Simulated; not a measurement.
# Simulated STM of Pb(110)-(1x3) missing row, part 2 of 2

What would an STM show on Pb(110)-(1x3) missing row at several biases?

Plane-wave DFT, PBE, built-in PAW (the session's first sound run).

So far, work function, upper face (eV): step 2 (relaxing the slab) 3.71.

## (3) Images and spectra (continued)

Band density in the ca plane at fractional y = 0.000, with atoms of Pb within 0.2 Å of it.

Ten steps, logarithmic in the rise over the least value, from '0' (0.000 Å⁻³) to '9' (0.056 Å⁻³), each cell a mean:
```
00012467888987888888777777887799788653210000
00012356889888887777766667788888887643110000
00001235677887776666656666778888765432100000
00001123455666666665555666777766543321000000
00001123455666666665555666766654432110000000
00011245677777777666666666665543211000000000
00012356888778888877767777654432110000000000
00113467888997898887878887654321100000000000
00013467887887888887777887654322100000000000
00012356788778887777777777655432210000000000
00001234566777777666666666666543321100000000
00001123445666666665555666766655432210000000
00001224456677766665555666777776654321000000
00011345678888877666666666778888876532100000
00012357898888887777766667788888887643210000
00012467888996888888767788887899788653210000
00012457887997887788777888888798788653210000
00012346788888887667777777788888886542100000
00001234567888876655566666777887765421100000
00001123456777766665555566667766543211000000
00001124566777776665555566677776654321000000
00001245678888876655666666778888765432100000
00012356788888887677777877888888887643100000
00012467878997887788768888887899788653210000
```
Columns run along c (16.0 Å, from fractional 0.18 to 0.85 of the cell), rows up along a (14.8 Å). Atoms in or near the plane, at fractional coordinates: Pb at (0.35, 0.00), Pb at (0.35, 0.33), Pb at (0.35, 0.67), Pb at (0.50, 0.00), Pb at (0.50, 0.33), Pb at (0.50, 0.67), Pb at (0.64, 0.00), Pb at (0.64, 0.34).

By hand: a state at energy E under a flat barrier decays with κ = 0.512 √(barrier in eV) Å⁻¹. For the window at +0.1 V the mean barrier is 3.68 − (+0.05) = 3.63 eV, so κ = 0.98 Å⁻¹ for states at the zone centre; the fit gives 0.95 Å⁻¹. It is smaller, as where the barrier has not reached its full height so near the surface.

Over the biases and setpoints the corrugation runs from 2.1 to 2.3 Å.

## (4) The same run with other settings

A run with a changed input: it repeats the earlier run that gave the images with kpoints.mp_grid.grid from [4, 18, 1] to [1, 4, 1]; its output block differs too.

Input file input.yaml:

```yaml
crystal:
  lattice:
    - [14.85, 0.0, 0.0]
    - [0.0, 3.5001785669, 0.0]
    - [0.0, 0.0, 24.0003571337]
  atoms:
    - { symbol: Pb, position: [1.7e-09, 0.0, 0.3541613965] }
    - { symbol: Pb, position: [0.3333333317, 0.0, 0.3541613965] }
    - { symbol: Pb, position: [0.6666666667, 0.0, 0.3541613965] }
    - { symbol: Pb, position: [0.1666666667, 0.5, 0.4270806983] }
    - { symbol: Pb, position: [0.5000000017, 0.5, 0.4270806983] }
    - { symbol: Pb, position: [0.8333333317, 0.5, 0.4270806983] }
    - { symbol: Pb, position: [-0.0002350662, 0.0, 0.5007898342] }
    - { symbol: Pb, position: [0.3335683995, 0.0, 0.5007898342] }
    - { symbol: Pb, position: [0.6666666667, 0.0, 0.4994433573] }
    - { symbol: Pb, position: [0.1666666667, 0.5, 0.5788992887] }
    - { symbol: Pb, position: [0.4977977857, 0.5, 0.5730590273] }
    - { symbol: Pb, position: [0.8355355476, 0.5, 0.5730590273] }
    - { symbol: Pb, position: [-0.0039870964, 0.0, 0.6412679524] }
    - { symbol: Pb, position: [0.3373204298, 0.0, 0.6412679524] }
kpoints:
  mp_grid: { grid: [1, 4, 1] }
hamiltonian:
  xc: pbe
scf:
  occupations: { method: fermi_dirac, width: 0.05 }
  convergence: { dr2_threshold: 1.0e-09 }
  n_extra_bands: 28
efield:
  axis: 3
  dipole_correction: true
  ramp_position: 0.97
  ramp_width: 0.06
output:
  band_densities: [{ e_range: [-0.5, 0] }, { e_range: [0, 0.5] }]
  write_potential: true
  write_density: true
  volumetric_format: npy
```

On the command line:

```
$ dft run input.yaml --threads 4 --pin off --max-ram 6144MiB --backend cpu --events-out ev --progress --plain --runs-dir out
```

Wall time 11 s (4 threads of Intel Xeon Platinum 8488C (Sapphire Rapids), shared host); peak memory 1.9 GiB.

```csv
quantity,this run,earlier run,difference
"work function, upper face (eV)",3.711,3.679,0.032
"work function, lower face (eV)",3.554,3.598,-0.044
dipole along the normal (e·Å),-0.04497,-0.02331,-0.022
decay constant at -0.5 V (Å⁻¹),1.143,1.099,0.045
decay constant at +0.5 V (Å⁻¹),1.000,0.9750,0.025
```

What moves beyond 0.01 in its unit (for the dipole 0.5 % and 5e-5 e·Å): dipole along the normal (-0.0217 e·Å), decay constant at -0.5 V (+0.0448 Å⁻¹), work function, lower face (-0.0439 eV), work function, upper face (+0.0315 eV) and decay constant at +0.5 V (+0.0254 Å⁻¹).

The change shows in the results, which are not taken further.

## (5) A changed input

An input spoilt on purpose, to show how the run answers: it repeats the earlier run that gave the images with efield.amplitude to 5.0, and scf.max_iter set to 100; its output block differs too.

input.yaml, as its differences from that of step 4:

```diff
@@ -21,3 +21,3 @@
 kpoints:
-  mp_grid: { grid: [1, 4, 1] }
+  mp_grid: { grid: [4, 18, 1] }
 hamiltonian:
@@ -28,2 +28,3 @@
   n_extra_bands: 28
+  max_iter: 100
 efield:
@@ -33,2 +34,3 @@
   ramp_width: 0.06
+  amplitude: 5.0
 output:
```

Elapsed: 3 min, on 4 threads; peak memory 4.8 GiB; 12 min of CPU time.

```csv
quantity,this run,earlier run,difference
dipole along the normal (e·Å),14.12,-0.02331,14
decay constant at -0.5 V (Å⁻¹),2.459,1.099,1.4
"corrugation at -0.5 V, setpoint from 3.5 Å (Å)",1.600,2.289,-0.69
decay constant at +0.5 V (Å⁻¹),2.450,0.9750,1.5
```

The applied field differs between the two, so the dipoles differ in any case.

Besides the dipole, what moves beyond 0.01 in its unit (for the dipole 0.5 % and 5e-5 e·Å, for corrugations under 0.1 Å a tenth of their size): decay constant at +0.5 V (+1.48 Å⁻¹), decay constant at -0.5 V (+1.36 Å⁻¹) and corrugation at -0.5 V, setpoint from 3.5 Å (-0.689 Å).

In so strong a field the program warns of density in the ramp of the sawtooth; these numbers are not the system's.

## (6) Results

```json
{
  "work function": "3.68 eV",
  "filled states, sample bias -0.5 V, setpoint the mean density at 3.5 Å": "corrugation 2.3 Å, highest over Pb",
  "filled states, sample bias -1 V, setpoint the mean density at 3.5 Å": "corrugation 2.1 Å, highest over Pb",
  "empty states, sample bias +1 V, setpoint the mean density at 3.5 Å": "corrugation 2.3 Å, highest over Pb"
}
```

**Reading.** The bright spots lie over Pb in the filled states and over Pb in the empty states, with corrugations from 2.1 to 2.3 Å. Between 3 and 5 Å the density falls as exp(−2κz) with κ from 0.94 to 1.12 Å⁻¹, so the current drops by a factor of 6.6 to 9.3 per ångström. The Tersoff-Hamann model takes an s-wave tip and leaves out forces between tip and sample. The in-plane cell was held at the value typed in, not relaxed. Spin-orbit coupling is left out, which matters for the bands of elements this heavy.

[Logs are printed without paths, hosts, clocks, repeated set-up lines and the standing remarks that a program may print on its own settings, such as how far it seeks lower states.]

[Hosts, paths, dates, database ids (printed as entryN), source tags and the programs' standing remarks are cut or masked in the printed files.]
